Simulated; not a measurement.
## 6-layer 1T-CaCl2 (AA) in a perpendicular field

What dipole does a perpendicular field induce in the 6-layer 1T-CaCl2 (AA), and does the gap follow? A positive field points along +c.

Method: plane-wave DFT, PBE-D3(BJ), built-in PAW.

Report form: the programs' logs are mostly left out.

## 1. The starting structure

The cell holds 18 atoms: 12 Cl and 6 Ca. Its edges and angles: a = 3.762 Å, b = 3.762 Å, c = 100.984 Å, α = 90.0°, β = 90.0°, γ = 120.0°. Regions: layer 1: 1T-CaCl2, 3 atoms (2 Cl and 1 Ca); layer 2: 1T-CaCl2, 3 atoms (2 Cl and 1 Ca); layer 3: 1T-CaCl2, 3 atoms (2 Cl and 1 Ca); layer 4: 1T-CaCl2, 3 atoms (2 Cl and 1 Ca); layer 5: 1T-CaCl2, 3 atoms (2 Cl and 1 Ca); layer 6: 1T-CaCl2, 3 atoms (2 Cl and 1 Ca). Vacuum lies along c.

## 2. Relaxation

The starting cell is a guess, so the in-plane lattice and the atoms are relaxed first, with the slab cut off from its images along the normal.

Input file input.yaml:

```yaml
crystal:
  lattice:
    - [3.762452, 0.0, 0.0]
    - [-1.881226, 3.2583790125, 0.0]
    - [0.0, 0.0, 100.9838849703]
  atoms:
    - { symbol: Cl, position: [0.6666666667, 0.3333333333, 0.3267848133] }
    - { symbol: Ca, position: [0.0, 0.0, 0.3428631914] }
    - { symbol: Cl, position: [0.3333333333, 0.6666666667, 0.3589415695] }
    - { symbol: Cl, position: [0.6666666667, 0.3333333333, 0.3896395368] }
    - { symbol: Ca, position: [0.0, 0.0, 0.4057179148] }
    - { symbol: Cl, position: [0.3333333333, 0.6666666667, 0.4217962929] }
    - { symbol: Cl, position: [0.6666666667, 0.3333333333, 0.4524942602] }
    - { symbol: Ca, position: [0.0, 0.0, 0.4685726383] }
    - { symbol: Cl, position: [0.3333333333, 0.6666666667, 0.4846510163] }
    - { symbol: Cl, position: [0.6666666667, 0.3333333333, 0.5153489837] }
    - { symbol: Ca, position: [0.0, 0.0, 0.5314273617] }
    - { symbol: Cl, position: [0.3333333333, 0.6666666667, 0.5475057398] }
    - { symbol: Cl, position: [0.6666666667, 0.3333333333, 0.5782037071] }
    - { symbol: Ca, position: [0.0, 0.0, 0.5942820852] }
    - { symbol: Cl, position: [0.3333333333, 0.6666666667, 0.6103604632] }
    - { symbol: Cl, position: [0.6666666667, 0.3333333333, 0.6410584305] }
    - { symbol: Ca, position: [0.0, 0.0, 0.6571368086] }
    - { symbol: Cl, position: [0.3333333333, 0.6666666667, 0.6732151867] }
  periodic: [true, true, false]
kpoints:
  mp_grid: { grid: [12, 12, 1] }
hamiltonian:
  xc: pbe
  dispersion: d3bj
scf:
  occupations: { method: fermi_dirac, width: 0.05 }
  convergence: { dr2_threshold: 1.0e-09 }
relax:
  f_tol: 0.004
  max_steps: 90
  cell: {}
output:
  write_potential: true
  write_density: true
  volumetric_format: npy
```

Launch:

```bash
$ dft run input.yaml --threads 4 --pin off --max-ram 16384MiB --backend cpu --events-out ev --progress --plain --runs-dir out
```

Run time: 12 min. Hardware: 4 threads of Arm Neoverse V1, shared host; peak memory 4 GiB.

Step by step:

```tsv
step	energy less that of the first step (eV)	largest force component (eV/Å)	volume (Å³)
1	0.0000	0.3407	1238.01
2	-0.9727	0.1480	1361.57
3	-1.1343	0.0829	1433.83
4	-1.1611	0.0310	1440.15
5	-1.1821	0.0258	1441.72
6	-1.2040	0.0243	1442.52
7	-1.2253	0.0121	1442.96
8	-1.2434	0.0102	1444.91
9	-1.2535	0.0152	1447.39
10	-1.2549	0.0340	1450.41
11	-1.2562	0.0214	1453.81
12	-1.2567	0.0015	1451.98
13	-1.2568	0.0004	1452.22
14*	-1.2625	0.0004	1452.22
15	-1.2625	0.0025	1453.74
16	-1.2625	0.0011	1453.86
17*	-1.2625	0.0011	1453.86
```

Relaxation steps marked * repeat the geometry before them on a plane-wave basis chosen anew for their cell, so energy and pressure can jump there.

Forces are held to the 12 operations that the run works with; a distortion that breaks them can't arise in this run.

```tsv
cell as run	before	after	change
a (Å)	3.762	4.077	+8.4 %
b (Å)	3.762	4.077	+8.4 %
```

The atoms that moved most (Å, along periodic axes as changes of fractional coordinates times the final cell, across vacuum about the mean position):

```tsv
atom	dx	dy	dz	length
Cl18	0.000	0.000	-1.725	1.725
Cl1	0.000	0.000	1.725	1.725
Ca17	0.000	0.000	-1.516	1.516
Ca2	0.000	0.000	1.516	1.516
Cl3	0.000	0.000	1.298	1.298
Cl16	0.000	0.000	-1.298	1.298
Cl15	0.000	0.000	-1.135	1.135
Cl4	0.000	0.000	1.135	1.135
```

Final coordinates:

```cif
data_structure
_symmetry_space_group_name_H-M 'P 1'
_symmetry_Int_Tables_number 1
_cell_length_a 4.0773
_cell_length_b 4.0773
_cell_length_c 100.9839
_cell_angle_alpha 90.000
_cell_angle_beta 90.000
_cell_angle_gamma 120.000
_cell_volume 1453.86
loop_
_atom_site_label
_atom_site_type_symbol
_atom_site_fract_x
_atom_site_fract_y
_atom_site_fract_z
_atom_site_occupancy
Cl1 Cl 0.66667 0.33333 0.34386 1
Ca2 Ca 0.00000 0.00000 0.35787 1
Cl3 Cl 0.33333 0.66667 0.37180 1
Cl4 Cl 0.66667 0.33333 0.40088 1
Ca5 Ca 0.00000 0.00000 0.41479 1
Cl6 Cl 0.33333 0.66667 0.42870 1
Cl7 Cl 0.66667 0.33333 0.45769 1
Ca8 Ca 0.00000 0.00000 0.47160 1
Cl9 Cl 0.33333 0.66667 0.48550 1
Cl10 Cl 0.66667 0.33333 0.51450 1
Ca11 Ca 0.00000 0.00000 0.52840 1
Cl12 Cl 0.33333 0.66667 0.54231 1
Cl13 Cl 0.66667 0.33333 0.57130 1
Ca14 Ca 0.00000 0.00000 0.58521 1
Cl15 Cl 0.33333 0.66667 0.59912 1
Cl16 Cl 0.66667 0.33333 0.62820 1
Ca17 Ca 0.00000 0.00000 0.64213 1
Cl18 Cl 0.33333 0.66667 0.65614 1
```

This step gave:

```yaml
gap_on_the_k_mesh: 5.275 eV
```

The lattice constant a goes from 3.762 to 4.077 Å.

## 3. Atoms held, field 0, start network

A sawtooth potential applies the field, turning back in the middle of the vacuum. With the dipole correction the typed value is the field outside the slab. The induced dipole is small, so the SCF threshold is tight.

The cell differs from the one that the last finished run ended in (c 100.984 → 49.534 Å).

Input file input.yaml:

```yaml
crystal:
  lattice:
    - [4.0772767177, 0.0, 0.0]
    - [-2.0386383589, 3.5310252158, 0.0]
    - [0.0, 0.0, 49.534344715]
  atoms:
    - { symbol: Cl, position: [0.6666666667, 0.3333333333, 0.1816921179] }
    - { symbol: Ca, position: [0.0, 0.0, 0.210249188] }
    - { symbol: Cl, position: [0.3333333333, 0.6666666667, 0.238640875] }
    - { symbol: Cl, position: [0.6666666667, 0.3333333333, 0.2979275402] }
    - { symbol: Ca, position: [0.0, 0.0, 0.3262881167] }
    - { symbol: Cl, position: [0.3333333333, 0.6666666667, 0.3546422807] }
    - { symbol: Cl, position: [0.6666666667, 0.3333333333, 0.4137429612] }
    - { symbol: Ca, position: [0.0, 0.0, 0.4420935949] }
    - { symbol: Cl, position: [0.3333333333, 0.6666666667, 0.4704419264] }
    - { symbol: Cl, position: [0.6666666667, 0.3333333333, 0.5295580736] }
    - { symbol: Ca, position: [0.0, 0.0, 0.5579064051] }
    - { symbol: Cl, position: [0.3333333333, 0.6666666667, 0.5862570388] }
    - { symbol: Cl, position: [0.6666666667, 0.3333333333, 0.6453577193] }
    - { symbol: Ca, position: [0.0, 0.0, 0.6737118833] }
    - { symbol: Cl, position: [0.3333333333, 0.6666666667, 0.7020724598] }
    - { symbol: Cl, position: [0.6666666667, 0.3333333333, 0.761359125] }
    - { symbol: Ca, position: [0.0, 0.0, 0.789750812] }
    - { symbol: Cl, position: [0.3333333333, 0.6666666667, 0.8183078821] }
kpoints:
  mp_grid: { grid: [12, 12, 1] }
  band_path:
    path: [[0, 0, 0], [0.5, 0, 0], [0.33333333, 0.33333333, 0], [0, 0, 0]]
    npoints: 16
hamiltonian:
  xc: pbe
  dispersion: d3bj
scf:
  occupations: { method: fermi_dirac, width: 0.02585 }
  convergence: { dr2_threshold: 1.0e-10 }
efield:
  axis: 3
  dipole_correction: true
  ramp_position: 0.97
  ramp_width: 0.06
  amplitude: 0
output:
  dos: { projected: true, e_range: [-6, 5] }
  write_potential: true
  write_density: true
  volumetric_format: npy
  elf: true
```

The job ended after 2 min (4 threads; peak memory 3 GiB; 8.1 min of CPU time).

This step gave:

```
dipole along the normal            : 5.50e-8 e·Å
gap along the path                 : 5.275 eV
smallest direct gap along the path : 5.638 eV
ionisation energy, upper face      : 7.859 eV
electron affinity, upper face      : 2.585 eV
gap, the smaller of path and mesh  : 5.275 eV
```

The electron's electrostatic potential energy less the Fermi level oscillates, so the rows of the table below give means over windows of 5.71 Å about each position, cut where the curve ends. Its maxima inside the range that stand out by 2 % of the span (Å: eV): 13.3: 1.78, 19.0: 1.75, 24.8: 1.75, 30.5: 1.75, 36.2: 1.78. Its minima: 10.5: -5.20, 16.1: -5.23, 21.9: -5.24, 27.7: -5.24, 33.4: -5.23, 39.1: -5.20.

Running mean over a fixed 2.6 Å (it still follows the layers) of the planar mean; the ramp of the sawtooth is left out. Electron's electrostatic potential energy less the Fermi level against z; means over each step:

z (Å), electron's electrostatic potential energy less the Fermi level (eV) and a bar from the least value:
```
     6.57       3.36 ##############################
    12.28      -1.96 
    17.99      -1.99 
    23.70      -1.99 
    29.41      -1.99 
    35.12      -1.97 
    40.83      -0.39 #########
```

The density of states has structure finer than the step of the table below, so its rows give means over 0.25 eV, whole bins alone (the curve runs from -6 to 3.32 eV). Peaks (eV: height): -4.570: 51.8, -4.510: 81.0, -3.900: 69.3, -3.740: 52.3, -3.630: 53.6, -3.550: 71.5, -3.350: 58.3.

Density of states against energy, zero at the Fermi level of the run, which the smearing sets inside the gap; means over each step:

```tsv
energy (eV)	density of states (states/eV a cell)
-5.25	0
-5.00	3.15
-4.75	27.1
-4.50	35.3
-4.25	25.4
-4.00	39.1
-3.75	42.7
-3.50	46.5
-3.25	38.9
-3.00	21.6
-2.75	5.44
-2.50	0.0286
-2.25	0
-2.00	0
-1.75	0
-1.50	0
-1.25	0
-1.00	0
-0.75	0
-0.50	0
-0.25	0
0.00	0
0.25	0
0.50	0
0.75	0
1.00	0
1.25	0
1.50	0
1.75	0
2.00	0
2.25	0
2.50	0
2.75	4.53
3.00	13.7
```

Projected DOS per atom over height of the atomic layer and energy from the Fermi level. Layers: Cl Ca Cl Cl Ca Cl Cl Ca Cl Cl Ca Cl Cl Ca Cl Cl Ca Cl from below.

Values in states/eV, 12 rows by 16 columns, each cell a mean:
```
0.03 0.06 0.02 0.04 0.04 0.02 0.06 0.02 0.02 0.06 0.02 0.04 0.04 0.02 0.06 0.03
0.00 0.00 0.00 0.00 0.00 0.00 0.00 0.00 0.00 0.00 0.00 0.00 0.00 0.00 0.00 0.00
0.00 0.00 0.00 0.00 0.00 0.00 0.00 0.00 0.00 0.00 0.00 0.00 0.00 0.00 0.00 0.00
0.00 0.00 0.00 0.00 0.00 0.00 0.00 0.00 0.00 0.00 0.00 0.00 0.00 0.00 0.00 0.00
0.00 0.00 0.00 0.00 0.00 0.00 0.00 0.00 0.00 0.00 0.00 0.00 0.00 0.00 0.00 0.00
0.00 0.00 0.00 0.00 0.00 0.00 0.00 0.00 0.00 0.00 0.00 0.00 0.00 0.00 0.00 0.00
0.00 0.00 0.00 0.00 0.00 0.00 0.00 0.00 0.00 0.00 0.00 0.00 0.00 0.00 0.00 0.00
0.06 0.02 0.12 0.09 0.09 0.15 0.03 0.13 0.13 0.03 0.15 0.09 0.09 0.12 0.02 0.06
2.91 0.71 3.05 1.65 1.64 2.96 0.68 2.66 2.66 0.68 2.96 1.64 1.65 3.05 0.71 2.91
2.75 0.67 2.70 1.54 1.56 2.74 0.68 2.44 2.44 0.68 2.74 1.56 1.54 2.70 0.67 2.75
0.88 0.48 1.51 0.96 0.95 1.52 0.49 1.36 1.36 0.49 1.52 0.95 0.96 1.51 0.48 0.88
0.00 0.00 0.00 0.00 0.00 0.00 0.00 0.00 0.00 0.00 0.00 0.00 0.00 0.00 0.00 0.00
```
Columns: height of the atomic layer (Å) from 9 to 40.5 (not evenly spaced); rows upwards: energy from the Fermi level (eV) from -5.96 to 3.31.

Electronic bands along the path, in eV, zero at the Fermi level of the run, which the smearing sets inside the gap:

```tsv
point	band 69	band 70	band 71	band 72	band 73	band 74	band 75	band 76
Γ	-3.06	-2.94	-2.76	-2.64	3.00	3.10	3.25	3.42
halfway	-2.98	-2.93	-2.88	-2.83	2.96	3.00	3.05	3.11
M	-3.29	-3.20	-3.13	-3.09	2.64	2.68	2.75	2.82
halfway	-3.27	-3.26	-3.20	-3.17	3.01	3.05	3.11	3.17
K	-3.29	-3.29	-3.24	-3.24	3.51	3.57	3.67	3.78
halfway	-2.99	-2.96	-2.95	-2.95	3.31	3.31	3.32	3.33
Γ	-3.06	-2.94	-2.76	-2.64	3.00	3.10	3.25	3.42
```

Electrostatic potential energy in the ca plane at fractional y = 0.000, with atoms of Ca within 0.2 Å of it. With pseudopotentials it is smooth inside the atoms' cores, unlike the true potential.

Values in eV, 6 rows by 16 columns, each cell a mean:
```
  7   7   7   7   7   7   6   1 -29 -24   2   6   5  -3 -36 -15
  7   7   7   7   7   7   6   3  -4  -3   4   6   6   2  -5   0
  7   7   7   7   7   7   6   4   3   3   4   6   5   3   3   3
  7   7   7   7   7   7   6   4   3   3   4   6   6   3   2   3
  7   7   7   7   7   7   6   3 -10  -8   4   6   6   1 -13  -4
  7   7   7   7   7   7   6   0 -34 -29   2   6   5  -5 -40 -19
```
Columns run along c (16.0 Å, from fractional 0.03 to 0.36 of the cell; values clipped at the 3rd and 97th percentile), rows up along a (4.1 Å). Atoms in or near the plane, at fractional coordinates: Ca at (0.21, 0.00), Ca at (0.33, 0.00).

Valence density in the ca plane at fractional y = 0.000, with atoms of Ca within 0.2 Å of it. It is the smooth field of the valence electrons, not physical close to the nuclei.

Ten steps, logarithmic in the rise over the least value, from '0' (0.0 e/Å³) to '9' (6.5 e/Å³), each cell a mean:
```
00000000000000000000026899630000000013699862
00000000000000000000114676421000000012477641
00000000000000000001112343221100000112234321
00000000000000000012222111222210001222211122
00000000000000000012332111233211012233211123
00000000000000000112332111233221012333211123
00000000000000000012222111223211011232211122
00000000000000000011222222222110001122222222
00000000000000000001113565311100000112356531
00000000000000000000025888521000000012688852
00000000000000000000026999730000000013799962
```
Columns run along c (16.0 Å, from fractional 0.03 to 0.36 of the cell), rows up along a (4.1 Å). Atoms in or near the plane, at fractional coordinates: Ca at (0.21, 0.00), Ca at (0.33, 0.00).

ELF in the ca plane at fractional y = 0.000, with atoms of Ca within 0.2 Å of it. It is the smooth field of the valence electrons, not physical close to the nuclei.

Ten even steps from '0' (0.00) to '9' (0.85), each cell a mean:
```
00000000000000000000028999920000000003999982
00000000000000000000004898500000000000599840
00000000000000000123310232113320002331123212
00000000000000001357763000267641014675200136
00000000000000002468886201588851015888510268
00000000000000012578886202688851016888610268
00000000000000002467874101478751015787410157
00000000000000000245541010135530003553111014
00000000000000000012102676201110001110267520
00000000000000000000017999710000000002899961
00000000000000000000029999930000000004999982
```
Columns run along c (16.0 Å, from fractional 0.03 to 0.36 of the cell), rows up along a (4.1 Å). Atoms in or near the plane, at fractional coordinates: Ca at (0.21, 0.00), Ca at (0.33, 0.00).

The gap is 5.27 eV, with the valence edge 7.86 eV and the conduction edge 2.58 eV under the upper vacuum level.

## 4. Single point, field 0.1 V/Å

Edit input.yaml of step 3 so:

```diff
@@ -40,5 +40,4 @@
   ramp_width: 0.06
-  amplitude: 0
+  amplitude: 0.1
 output:
-  dos: { projected: true, e_range: [-6, 5] }
   write_potential: true
@@ -46,2 +45 @@
   volumetric_format: npy
-  elf: true
```

Elapsed: 2.1 min, on 4 threads; peak memory 2.6 GiB.

The dipole is 0.169 e·Å, and the gap 4.529 eV.

## 5. Single point, field -0.1 V/Å

Edit input.yaml of step 4 so:

```diff
@@ -40,3 +40,3 @@
   ramp_width: 0.06
-  amplitude: 0.1
+  amplitude: -0.1
 output:
```

Elapsed: 2.1 min, on 4 threads; peak memory 2.6 GiB; 8.3 min of CPU time.

The dipole is -0.169 e·Å, and the gap 4.529 eV.

## 6. Atoms held, field 0.2 V/Å

Edit input.yaml of step 5 so:

```diff
@@ -40,3 +40,3 @@
   ramp_width: 0.06
-  amplitude: -0.1
+  amplitude: 0.2
 output:
```

Run time: 2.2 min. Hardware: 4 threads; peak memory 2.6 GiB.

The dipole is 0.337 e·Å, and the gap 3.483 eV.

## 7. Single point, field 0.3 V/Å

Edit input.yaml of step 6 so:

```diff
@@ -40,3 +40,3 @@
   ramp_width: 0.06
-  amplitude: 0.2
+  amplitude: 0.3
 output:
```

Run time: 2.3 min. Hardware: 4 threads; peak memory 2.6 GiB.

The dipole is 0.506 e·Å, and the gap 2.391 eV.

## 8. Response, atoms held

This step: plane-wave DFT, PBE-D3(BJ), built-in PAW; response to a field along the normal, atoms held.

The dipoles give the slope, and the difference of two potentials shows where the field is screened.

Numbers from this step:

```yaml
equivalent_conductor_thickness_p_eps_0ae: 21.20 Å
distance_between_the_outer_atoms: 31.53 Å
```

Dipole of the cell against applied field:

```tsv
applied field (V/Å)	dipole of the cell (e·Å)
-0.100	-0.169
0.000	0
0.100	0.169
0.200	0.337
0.300	0.506
```

Local field over the applied field, running mean. From the potentials at -0.1 and 0.1 V/Å; running mean over 2.8 Å. The local field over applied field by z:

z (Å), local field over applied field and a bar from the least value:
```
        5      0.998 ##############################
        6      0.982 #############################
        7      0.865 ########################
        8      0.609 ##############
        9      0.386 ####
       10      0.289 
       11      0.300 #
       12      0.403 #####
       13      0.493 #########
       14      0.469 ########
       15      0.350 ###
       16      0.287 
       17      0.318 #
       18      0.434 ######
       19      0.495 #########
       20      0.441 #######
       21      0.323 ##
       22      0.286 
       23      0.343 ##
       24      0.462 #######
       25      0.492 #########
       26      0.410 #####
       27      0.303 #
       28      0.291 
       29      0.375 ####
       30      0.481 ########
       31      0.482 ########
       32      0.376 ####
       33      0.291 
       34      0.302 #
       35      0.409 #####
       36      0.494 #########
       37      0.465 ########
       38      0.345 ###
       39      0.285 
       40      0.317 #
       41      0.476 ########
       42      0.736 ###################
       43      0.942 ############################
       44      0.994 ##############################
```

The induced electron density oscillates, so the rows of the table below give means over windows of 2.89 Å about each position, cut where the curve ends. Its maxima inside the range that stand out by 2 % of the span (Å: e/Å³ per V/Å): 8.1: 0.00332, 11.0: 0.00102, 14.0: 0.00288, 16.8: 0.00101, 19.7: 0.00287, 22.6: 9.8e-4, 25.5: 0.00289, 28.2: 1.0e-3, 31.2: 0.00288, 34.0: 0.00101, 37.0: 0.00286, 39.8: 0.00108. Its minima: 9.8: -0.00108, 12.5: -0.00286, 15.5: -0.00101, 18.3: -0.00288, 21.3: -1.0e-3, 24.1: -0.00289, 27.0: -9.8e-4, 29.9: -0.00287, 32.7: -0.00101, 35.5: -0.00288, 38.5: -0.00102, 41.4: -0.00332.

Electrons, planar mean, per unit field. Table of induced electron density by z; means over each step:

```tsv
z (Å)	induced electron density (e/Å³ per V/Å)
5.57	9.9e-5
8.46	0.00123
11.35	-5.6e-4
14.24	5.4e-4
17.13	-5.7e-4
20.02	5.5e-4
22.91	-5.9e-4
25.80	5.7e-4
28.69	-6.2e-4
31.58	6.1e-4
34.47	-6.4e-4
37.36	6.3e-4
40.25	-7.4e-4
43.14	-5.2e-4
```

The smaller of the gaps on the path and on the k-mesh, counted as 0 under 0.03 eV; in a wide-gap layer a fall can come from a state in the tilted vacuum. The gap by applied field:

```tsv
applied field (V/Å)	gap (eV)
-0.100	4.53
0.000	5.27
0.100	4.53
0.200	3.48
0.300	2.39
```

By hand: between -0.1 and 0.1 V/Å the dipole changes by 0.3373 e·Å, a slope of 1.687 e·Å²/V. A perfect conductor of thickness t has p = ε₀AEt, so t = 180.95 × 1.687 / 14.397 = 21.20 Å (e/ε₀ = 180.95 V·Å, A in Å²).

The induced dipole is that of a conductor 21.20 Å thick.

## 9. What came out

```yaml
gap_without_field: 5.27 eV
ionisation_energy_upper_face: 7.86 eV
electron_affinity_upper_face: 2.58 eV
equivalent_conductor_thickness_atoms_held: 21.2 Å
```

**Reading.** The induced dipole equals that of a perfect conductor 21.20 Å thick, while the outer atoms lie 31.53 Å apart; an out-of-plane ε follows only once a thickness t is chosen, by 1 − 1/ε = 21.20 Å / t. The gap goes from 5.27 eV to 2.39 eV at 0.3 V/Å. In a field the lowest empty level of a wide-gap layer can be a state in the vacuum, whose place depends on the cell. With the field reversed the gap is 4.53 eV at -0.1 V/Å. Semilocal functionals give gaps that are too small, and excitons are not included. Atoms moved by up to 1.7 Å in the relaxation, so the end structure is to be read from its coordinates and not from the name.

[Logs are printed without paths, hosts, clocks, repeated set-up lines and the standing remarks that a program may print on its own settings, such as how far it seeks lower states.]

[Hosts, paths, dates, database ids (printed as entryN), source tags and the programs' standing remarks are cut or masked in the printed files.]

[Maps of the electrostatic potential energy from the program leave out the sawtooth potential of an applied field or a dipole correction, so their vacuum need not be flat; planar profiles and work functions include it.]
